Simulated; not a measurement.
An input for the program (GaN (honeycomb multilayer)):

```yaml
crystal:
  lattice:
    - [3.2778388003, 0.0, 0.0]
    - [-1.6389194002, 2.8386916706, 0.0]
    - [0.0, 0.0, 32.9]
  atoms:
    - { symbol: Ga, position: [0.3333333333, 0.6666666667, 0.4276358944] }
    - { symbol: "N", position: [0.6666666667, 0.3333333333, 0.4261069584] }
    - { symbol: Ga, position: [0.6666666667, 0.3333333333, 0.5] }
    - { symbol: "N", position: [0.3333333333, 0.6666666667, 0.5] }
    - { symbol: Ga, position: [0.3333333333, 0.6666666667, 0.5723641056] }
    - { symbol: "N", position: [0.6666666667, 0.3333333333, 0.5738930416] }
  periodic: [true, true, false]
kpoints:
  mp_grid: { grid: [6, 6, 1] }
hamiltonian:
  xc: pbe
  pseudopotentials: { kind: paw, paw: { folder: soft_1 } }
scf:
  occupations: { method: fixed }
gw:
  n_empty_bands: 150
  ecut_chi: 36
  qp_bands: [v2, c2]
  qp_kpoints: band_edges
  screening: { model: contour_deformation }
```

```sh
dft run input.yaml --threads 4 --pin off --max-ram 17510MiB --backend cpu --events-out ev --progress --plain --runs-dir out
```

Q: Estimate wall time and host memory on 4 threads of Arm Neoverse V2, shared host.

It took 33 s; on shared hardware allow 17 s to 66 s. Peak host memory was 1.5 GiB. The sizes that set the cost: 6085 plane waves a state, 7 irreducible k points, 177 bands summed, 171 plane waves in the screening and 11 SCF cycles.

The screening grows as filled bands × empty bands × pairs of k points, times the square of the screening basis for the matrix.

[Paths, hosts, dates, memory and timing lines, banners, echoed tables and standing remarks are left out of the program output.]

[Logs are printed without paths, hosts, clocks, repeated set-up lines and the standing remarks that a program may print on its own settings, such as how far it seeks lower states.]

[Runs of the session that timed out or met a known fault of the program may be left out.]

[Cells called generated may have been cut or substituted from an entry of the Crystallography Open Database or the Materials Project.]

[Hosts, paths, dates, database ids (printed as entryN), source tags and the programs' standing remarks are cut or masked in the printed files.]
